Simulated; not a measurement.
## Os(0001): dipole of the cell against applied field, fitted and tested on a withheld row

System: Os(0001), 7 Os in the cell. Cell as run: a = 2.740, b = 2.740, c = 30.979 Å, angles 90.0, 90.0, 60.0°, 7 atoms. From the study “How Os(0001) screens a field”.

Method: plane-wave DFT, PBE, built-in PAW; screening of a field by a metal slab. The program's warnings: xc potential rough in thin density. The atoms are held at bulk positions with the tabulated experimental lattice constant.

Computed values, one withheld:

| applied field (V/Å) | dipole of the cell (e·Å) |
| --- | --- |
| -0.2 | -0.1187 |
| -0.1 | -0.0594 |
| -0.05 | -0.0297 |
| 0 | 0.0000 |
| 0.05 | 0.0297 |
| 0.1 | 0.0594 |
| 0.2 | ? |
| 0.4 | 0.2375 |

Choose a law, fit it, and give the withheld dipole of the cell (applied field = 0.2 V/Å).

**Law.** In a weak field the induced dipole is proportional to the field, so the points should lie on a straight line whose intercept is the permanent dipole. In symbols, p = c0 + c1 F, with dipole of the cell in e·Å.

**Fit.** Least squares on 7 rows: the means are 0.0285714 for F and 0.0169714 for the value; the sums about the means are Sxx = 0.219286 and Sxy = 0.130196. So c1 = Sxy/Sxx = 0.593726 and c0 = 0.0169714 − c1 × 0.0285714 = 7.8176e-6.

| applied field (V/Å) | computed | fit | computed − fit |
| --- | --- | --- | --- |
| -0.2 | -0.1187 | -0.11874 | 0.00004 |
| -0.1 | -0.0594 | -0.05936 | -0.00004 |
| -0.05 | -0.0297 | -0.02968 | -0.00002 |
| 0 | 0.0000 | 0.00001 | -0.00001 |
| 0.05 | 0.0297 | 0.02969 | 0.00001 |
| 0.1 | 0.0594 | 0.05938 | 0.00002 |
| 0.4 | 0.2375 | 0.23750 | 0.00000 |

The slope, 0.594 e Å²/V, is the response of the cell; times 14.40 eV Å it is a polarisability volume α of 8.55 Å³. Over the cell's area of 6.502 Å², 4πα/A = 16.5 Å, which in a slab model is d (1 − 1/ε).

**Prediction.** At applied field = 0.2 V/Å the law predicts 0.11875 e·Å. The computed value is 0.1187 e·Å, within one unit of its last digit of the prediction. The row lies between fitted rows, so this is an interpolation. The miss is of the size of the rounding of the printed values.

Measured cost of this study's runs, whether or not they are used above (SCF, PBE, Os, 7 atoms, k-mesh 24×24×1, cutoff 420 eV): 8 runs, 30 to 36 s each, on 4 threads of Arm Neoverse V1, shared host.

[Hosts, paths, dates, database ids (printed as entryN), source tags and the programs' standing remarks are cut or masked in the printed files.]

[Maps of the electrostatic potential energy from the program leave out the sawtooth potential of an applied field or a dipole correction, so their vacuum need not be flat; planar profiles and work functions include it.]
